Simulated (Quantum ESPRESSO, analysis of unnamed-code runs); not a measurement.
# Te_Si in Si (Fd-3m): configuration coordinates (+1/0) (Quantum ESPRESSO)

How strongly does a change of charge (+1/0) at Te_Si couple to the lattice of Si (Fd-3m)? Model: a cell of 64 host atoms with 1 Si taken out and 1 Te put in.

Calculated with Quantum ESPRESSO 7.5; Quantum ESPRESSO plane-wave DFT, PBE, GBRV 1.5 PBE potentials; two charge states of a defect supercell and the line between their minima.

## 1. The starting structure

The cell holds 64 atoms: 63 Si and 1 Te. Cell: a = 10.936 Å, b = 10.936 Å, c = 10.936 Å, α = 90.0°, β = 90.0°, γ = 90.0°. It derives from Si. Nearest the centre at fractional (0.500, 0.500, 0.500): Te57 at 0.03 Å, Si16 at 2.33 Å, Si38 at 2.36 Å, Si61 at 2.38 Å, Si23 at 2.38 Å, Si59 at 3.85 Å, Si34 at 3.85 Å, Si44 at 3.86 Å. The cell carries charge +1.

The host's cell was relaxed beforehand at this level; the supercell's shortest repeat is 10.9 Å, and it is sampled at the zone centre.

## 2. Relaxation at charge +1

Each charge is relaxed from slightly displaced atoms, without symmetry and at a held total moment; a net charge is offset by a uniform background.

pw.in reads:

```
&CONTROL
  calculation = 'relax'
  prefix = 'pwscf'
  outdir = './tmp'
  pseudo_dir = './pseudo'
  tprnfor = .true.
  disk_io = 'low'
  nstep = 90
  forc_conv_thr = 0.00047
  etot_conv_thr = 0.0001
/
&SYSTEM
  ibrav = 0
  A = 10.93646894
  nat = 64
  ntyp = 2
  ecutwfc = 45
  ecutrho = 360
  nbnd = 137
  occupations = 'smearing'
  smearing = 'fd'
  degauss = 0.00073499
  nspin = 2
  starting_magnetization(1) = 0.125
  starting_magnetization(2) = 0.0833
  tot_magnetization = 1
  tot_charge = 1
  nosym = .true.
/
&ELECTRONS
  conv_thr = 6d-08
  electron_maxstep = 100
  mixing_beta = 0.3
/
&IONS
  ion_dynamics = 'bfgs'
/
ATOMIC_SPECIES
Si    28.0850 si_pbe_v1.uspp.F.UPF
Te   127.6000 te_pbe_v1.uspp.F.UPF
CELL_PARAMETERS alat
   0.9999999998    0.0000000000    0.0000000000
   0.0000000000    0.9999999998    0.0000000000
   0.0000000000    0.0000000000    0.9999999998
ATOMIC_POSITIONS alat
Si     0.0002825189    0.0001878339   -0.0010455434
Si     0.0001596233    0.2504178944    0.2504779129
Si     0.2499727768    0.0000400048    0.2494878382
Si     0.2508896013    0.2522243291   -0.0000177334
Si     0.1256013617    0.1261763656    0.1234276911
Si     0.1242253575    0.3734147312    0.3760410913
Si     0.3771023265    0.1268276143    0.3760060791
Si     0.3759599993    0.3767080594    0.1247724584
Si     0.0031725612    0.0006344932    0.4991808319
Si     0.0023882966    0.2498206521    0.7503989259
Si     0.2492597467    0.0016591642    0.7486372036
Si     0.2495918537    0.2497636145    0.5017005803
Si     0.1264646962    0.1241792294    0.6278261121
Si     0.1249953391    0.3755181618    0.8745558371
Si     0.3732502798    0.1229355097    0.8755050352
Si     0.3772993066    0.3761927352    0.6232327412
Si     0.0021008804    0.4996803966   -0.0010162717
Si    -0.0013099633    0.7514882207    0.2506380699
Si     0.2498161623    0.5006122731    0.2487134987
Si     0.2505079590    0.7504150796   -0.0019047527
Si     0.1240097603    0.6249962153    0.1233796969
Si     0.1267087188    0.8770184815    0.3766186901
Si     0.3756475023    0.6240243519    0.3715204367
Si     0.3744390918    0.8760669331    0.1250430670
Si     0.0014452024    0.4999885969    0.5009517047
Si     0.0009738171    0.7476071361    0.7498715680
Si     0.2504652297    0.4981412280    0.7522658060
Si     0.2497583629    0.7527578646    0.5001539870
Si     0.1247934262    0.6273085100    0.6270247050
Si     0.1250720083    0.8746004217    0.8752926331
Si     0.3726719321    0.6225236944    0.8758864512
Si     0.3754702818    0.8756447246    0.6236004627
Si     0.4985062009   -0.0016275656    0.0015540772
Si     0.5016845353    0.2509748652    0.2507367932
Si     0.7483350956    0.0015096168    0.2491728751
Si     0.7531096685    0.2507375027    0.0005274884
Si     0.6223920868    0.1262448995    0.1218324607
Si     0.6248633342    0.3755341800    0.3749925462
Si     0.8773508295    0.1230030683    0.3756575887
Si     0.8755656062    0.3713910186    0.1237155705
Si     0.5008515361    0.0014947321    0.5013525422
Si     0.4992435797    0.2504306951    0.7510221865
Si     0.7512647625   -0.0012961767    0.7483990607
Si     0.7503112438    0.2511121085    0.5001370579
Si     0.6275057183    0.1223940041    0.6236932520
Si     0.6267492882    0.3749413285    0.8755753642
Si     0.8749446396    0.1246565176    0.8690169569
Si     0.8758800270    0.3744150306    0.6268202426
Si     0.5000091525    0.5024458536   -0.0013021257
Si     0.4994015813    0.7506190626    0.2474774645
Si     0.7489250328    0.5006241130    0.2491848269
Si     0.7479227878    0.7495249742    0.0005536806
Si     0.6257261696    0.6246355211    0.1258862826
Si     0.6243770037    0.8741261069    0.3735435313
Si     0.8783923712    0.6240221622    0.3731941599
Si     0.8738904458    0.8769248073    0.1259157201
Te     0.4997167417    0.5025160865    0.4987739826
Si     0.5011565199    0.7478239131    0.7536162148
Si     0.7476809519    0.5006585872    0.7500013530
Si     0.7501062925    0.7500567935    0.5020849665
Si     0.6241952047    0.6259210466    0.6261851791
Si     0.6223344288    0.8736738709    0.8773840946
Si     0.8725271281    0.6260416876    0.8753745512
Si     0.8749807338    0.8756988577    0.6253968495
K_POINTS gamma
```

Started as:

```sh
> OMP_NUM_THREADS=1 mpirun -n 4 pw.x -in pw.in > pw.out
```

Log:

```text
[shortened: banners, details of potentials and solvers, and blank lines are left out]
     gamma-point specific algorithms are used
     bravais-lattice index     =            0
     lattice parameter (alat)  =      20.6669  a.u.
     unit-cell volume          =    8827.3017 (a.u.)^3
     number of atoms/cell      =           64
     number of atomic types    =            2
     number of electrons       =       257.00 (up: 129.00, down: 128.00)
     number of Kohn-Sham states=          137
     kinetic-energy cutoff     =      45.0000  Ry
     charge density cutoff     =     360.0000  Ry
     scf convergence threshold =      6.0E-08
     mixing beta               =       0.3000
     number of iterations used =            8  plain     mixing
     energy convergence thresh.=      1.0E-04
     force convergence thresh. =      4.7E-04
     Exchange-correlation= SLA  PW   PBE  PBE
                           (   1   4   3   4   0   0   0)
     nstep                     =           90
     crystal axes: (cart. coord. in units of alat)
               a(1) = (   1.000000   0.000000   0.000000 )
               a(2) = (   0.000000   1.000000   0.000000 )
               a(3) = (   0.000000   0.000000   1.000000 )
     PseudoPot. # 1 for Si read from file:
     si_pbe_v1.uspp.F.UPF
     Pseudo is Ultrasoft + core correction, Zval =  4.0
[...]
PseudoPot. # 2 for Te read from file:
     te_pbe_v1.uspp.F.UPF
     Pseudo is Ultrasoft + core correction, Zval =  6.0
[...]
atomic species   valence    mass     pseudopotential
     Si                4.00    28.08500     Si( 1.00)
     Te                6.00   127.60000     Te( 1.00)
     Starting magnetic structure
     atomic species   magnetization
     Si              0.125
     Te              0.083
     No symmetry found
     site n.     atom                  positions (alat units)
         1        Si     tau(   1) = (   0.0002825   0.0001878  -0.0010455  )
         2        Si     tau(   2) = (   0.0001596   0.2504179   0.2504779  )
         3        Si     tau(   3) = (   0.2499728   0.0000400   0.2494878  )
         4        Si     tau(   4) = (   0.2508896   0.2522243  -0.0000177  )
[...]
number of k points=     1  Fermi-Dirac smearing, width (Ry)=  0.0007
                       cart. coord. in units 2pi/alat
        k(    1) = (   0.0000000   0.0000000   0.0000000), wk =   1.0000000
     Dense  grid:   509179 G-vectors     FFT dimensions: ( 125, 125, 125)
     Smooth grid:   180047 G-vectors     FFT dimensions: (  90,  90,  90)
     Generating pointlists ...
     new r_m :   0.0872 (alat units)  1.8021 (a.u.) for type    1
     new r_m :   0.0888 (alat units)  1.8354 (a.u.) for type    2
     starting charge     257.9575, renormalised to     257.0000
     Self-consistent Calculation
     iteration #  1     ecut=    45.00 Ry     beta= 0.30
     total energy              =    -630.65704309 Ry
     estimated scf accuracy    <       2.40165078 Ry
     total magnetization       =     1.00 Bohr mag/cell
     absolute magnetization    =     1.24 Bohr mag/cell
     iteration #  2     ecut=    45.00 Ry     beta= 0.30
     total energy              =    -630.74248123 Ry
     estimated scf accuracy    <       0.92565211 Ry
     total magnetization       =     1.00 Bohr mag/cell
[...]
c_bands:  1 eigenvalues not converged
[...]
[... 135 further cycles ...]
[...]
iteration #  6     ecut=    45.00 Ry     beta= 0.30
     total energy              =    -630.98608290 Ry
     estimated scf accuracy    <          2.1E-09 Ry
     total magnetization       =     1.00 Bohr mag/cell
     absolute magnetization    =     1.20 Bohr mag/cell
     iteration #  7     ecut=    45.00 Ry     beta= 0.30
     Magnetic moment per site  (integrated on atomic sphere of radius R)
     atom   1 (R=0.087)  charge=  1.7215  magn=  0.0005
     atom   2 (R=0.087)  charge=  1.7251  magn=  0.0005
     atom   3 (R=0.087)  charge=  1.7252  magn=  0.0005
     atom   4 (R=0.087)  charge=  1.7251  magn=  0.0005
[...]
End of self-consistent calculation
 ------ SPIN UP ------------
          k = 0.0000 0.0000 0.0000 ( 22513 PWs)   bands (ev):
    -6.6664  -5.5584  -4.7324  -4.7318  -4.7315  -4.6433  -4.6431  -4.2938
    -3.8473  -3.8469  -3.8463  -3.7319  -3.7313  -3.7309  -3.7078  -3.7074
    -3.7068  -3.6661  -3.6659  -3.4384  -3.4381  -3.4376  -3.4179  -2.5010
    -1.7253  -1.7251  -1.7245  -1.6865  -1.6864  -1.5288  -1.5287  -1.5281
[...]
7.1229
 ------ SPIN DOWN ----------
          k = 0.0000 0.0000 0.0000 ( 22513 PWs)   bands (ev):
    -6.6342  -5.5466  -4.7064  -4.7061  -4.7059  -4.6350  -4.6348  -4.2888
    -3.8156  -3.8155  -3.8150  -3.7229  -3.7223  -3.7219  -3.6969  -3.6966
    -3.6960  -3.6580  -3.6578  -3.4296  -3.4293  -3.4288  -3.4080  -2.4590
    -1.6963  -1.6962  -1.6953  -1.6796  -1.6796  -1.5220  -1.5219  -1.5213
[...]
7.1794
     the spin up/dw Fermi energies are     6.5113    6.2526 ev
!    total energy              =    -630.98608290 Ry
     estimated scf accuracy    <          3.0E-10 Ry
     smearing contrib. (-TS)   =      -0.00000000 Ry
     internal energy E=F+TS    =    -630.98608290 Ry
     The total energy is F=E-TS. E is the sum of the following terms:
     one-electron contribution =     160.51542013 Ry
     hartree contribution      =      37.32247686 Ry
     xc contribution           =    -285.17507708 Ry
     ewald contribution        =    -543.64890280 Ry
     total magnetization       =     1.00 Bohr mag/cell
     absolute magnetization    =     1.20 Bohr mag/cell
     convergence has been achieved in   7 iterations
     Forces acting on atoms (cartesian axes, Ry/au):
     atom    1 type  1   force =    -0.00027385    0.00005861   -0.00013789
     atom    2 type  1   force =    -0.00016098    0.00011406    0.00004146
     atom    3 type  1   force =     0.00016322   -0.00001307    0.00029537
     atom    4 type  1   force =     0.00015500    0.00013882   -0.00025270
[...]
Total force =     0.002475     Total SCF correction =     0.000025
     Energy error            =      1.4E-05 Ry
     Gradient error          =      5.8E-04 Ry/Bohr
     number of scf cycles    =  17
     number of bfgs steps    =  16
     energy             old  =    -630.9860689399 Ry
     energy             new  =    -630.9860828976 Ry
     CASE: energy            _new < energy            _old
     new trust radius        =       0.0022200567 bohr
     new conv_thr            =       0.0000000006 Ry
ATOMIC_POSITIONS (alat)
Si               0.0003115072        0.0001318416       -0.0000181246
Si               0.0001206739        0.2498591009        0.2496884662
Si               0.2500830445       -0.0000636518        0.2496737296
Si               0.2499694283        0.2500207976       -0.0001393783
[...]
Generating pointlists ...
     Self-consistent Calculation
     iteration #  1     ecut=    45.00 Ry     beta= 0.30
     total energy              =    -630.98609197 Ry
     estimated scf accuracy    <       0.00000294 Ry
     total magnetization       =     1.00 Bohr mag/cell
     absolute magnetization    =     1.20 Bohr mag/cell
     iteration #  2     ecut=    45.00 Ry     beta= 0.30
     total energy              =    -630.98609207 Ry
     estimated scf accuracy    <       0.00000108 Ry
     total magnetization       =     1.00 Bohr mag/cell
[...]
iteration #  6     ecut=    45.00 Ry     beta= 0.30
     total energy              =    -630.98609218 Ry
     estimated scf accuracy    <          7.5E-10 Ry
     total magnetization       =     1.00 Bohr mag/cell
     absolute magnetization    =     1.20 Bohr mag/cell
     iteration #  7     ecut=    45.00 Ry     beta= 0.30
     Magnetic moment per site  (integrated on atomic sphere of radius R)
     atom   1 (R=0.087)  charge=  1.7212  magn=  0.0005
     atom   2 (R=0.087)  charge=  1.7250  magn=  0.0005
     atom   3 (R=0.087)  charge=  1.7250  magn=  0.0005
     atom   4 (R=0.087)  charge=  1.7250  magn=  0.0005
[...]
End of self-consistent calculation
 ------ SPIN UP ------------
          k = 0.0000 0.0000 0.0000 ( 22513 PWs)   bands (ev):
    -6.6672  -5.5582  -4.7323  -4.7318  -4.7315  -4.6438  -4.6437  -4.2927
    -3.8469  -3.8467  -3.8461  -3.7319  -3.7316  -3.7310  -3.7076  -3.7073
    -3.7068  -3.6670  -3.6668  -3.4378  -3.4376  -3.4371  -3.4176  -2.5012
    -1.7256  -1.7255  -1.7250  -1.6866  -1.6866  -1.5285  -1.5284  -1.5280
[...]
7.1230
 ------ SPIN DOWN ----------
          k = 0.0000 0.0000 0.0000 ( 22513 PWs)   bands (ev):
    -6.6351  -5.5464  -4.7064  -4.7061  -4.7059  -4.6355  -4.6354  -4.2876
    -3.8153  -3.8152  -3.8148  -3.7229  -3.7226  -3.7221  -3.6968  -3.6965
    -3.6960  -3.6589  -3.6587  -3.4290  -3.4288  -3.4284  -3.4076  -2.4592
    -1.6966  -1.6965  -1.6957  -1.6797  -1.6797  -1.5217  -1.5216  -1.5213
[...]
7.1795
     the spin up/dw Fermi energies are     6.5113    6.2526 ev
!    total energy              =    -630.98609219 Ry
     estimated scf accuracy    <          1.6E-10 Ry
     smearing contrib. (-TS)   =      -0.00000000 Ry
     internal energy E=F+TS    =    -630.98609218 Ry
     The total energy is F=E-TS. E is the sum of the following terms:
     one-electron contribution =     160.51670026 Ry
     hartree contribution      =      37.32182846 Ry
     xc contribution           =    -285.17507005 Ry
     ewald contribution        =    -543.64955086 Ry
     total magnetization       =     1.00 Bohr mag/cell
     absolute magnetization    =     1.20 Bohr mag/cell
     convergence has been achieved in   7 iterations
     Forces acting on atoms (cartesian axes, Ry/au):
     atom    1 type  1   force =    -0.00018494    0.00001109   -0.00012307
     atom    2 type  1   force =    -0.00006475    0.00011394    0.00001633
     atom    3 type  1   force =     0.00003554    0.00003793    0.00011557
     atom    4 type  1   force =     0.00012703    0.00004442   -0.00009029
[...]
Total force =     0.001874     Total SCF correction =     0.000012
     Energy error            =      9.3E-06 Ry
     Gradient error          =      4.0E-04 Ry/Bohr
     bfgs converged in  18 scf cycles and  17 bfgs steps
     (criteria: energy <  1.0E-04 Ry, force <  4.7E-04 Ry/Bohr)
     End of BFGS Geometry Optimization
     Final energy             =    -630.9860921853 Ry
Begin final coordinates
ATOMIC_POSITIONS (alat)
Si               0.0003115072        0.0001318416       -0.0000181246
Si               0.0001206739        0.2498591009        0.2496884662
Si               0.2500830445       -0.0000636518        0.2496737296
Si               0.2499694283        0.2500207976       -0.0001393783
[...]
End final coordinates
   JOB DONE.
```

It took 32 min on 4 MPI ranks of Arm Neoverse V1, shared host; peak memory 3.8 GiB.

Step by step:

```csv
step,energy less that of the first step (eV)
0,0.0000
1,-1.2357
2,-2.0229
3,-2.3575
4,-2.4133
5,-2.4467
6,-2.4608
7,-2.4674
8,-2.4702
9,-2.4715
10,-2.4724
11,-2.4731
12,-2.4736
13,-2.4740
14,-2.4742
15,-2.4745
16,-2.4747
17,-2.4748
```

The atoms that moved most (Å):

```
atom      dx      dy      dz  length
Si16  -0.199  -0.190   0.196   0.338
Si38   0.184  -0.183  -0.178   0.315
Si23  -0.188   0.195  -0.144   0.307
Si61   0.190   0.170   0.166   0.304
Si59   0.063  -0.027   0.036   0.078
Si34  -0.036  -0.044  -0.045   0.072
Si58  -0.030   0.063  -0.003   0.070
Si60   0.038   0.037  -0.044   0.068
```

Levels next to the filling edge at the end (bands from 1, the run's own zero):

```
spin  band  energy (eV)  filled by count
  up   125        4.958              yes
  up   126        6.065              yes
  up   127        6.066              yes
  up   128        6.066              yes
  up   129        6.244              yes
  up   130        6.800               no
  up   131        6.800               no
  up   132        6.801               no
  up   133        6.921               no
  up   134        6.922               no
down   124        4.966              yes
down   125        4.967              yes
down   126        6.073              yes
down   127        6.073              yes
down   128        6.074              yes
down   129        6.421               no
down   130        6.817               no
down   131        6.817               no
down   132        6.818               no
down   133        6.937               no
```

First to last step the energy falls by 2.475 eV; the largest move, 0.34 Å, is that of Si16.

(Part 1 of 2 ends here.)

[Logs are printed without paths, hosts, clocks, repeated set-up lines and the standing remarks that a program may print on its own settings, such as how far it seeks lower states.]

[Hosts, paths, dates, database ids (printed as entryN), source tags and the programs' standing remarks are cut or masked in the printed files.]
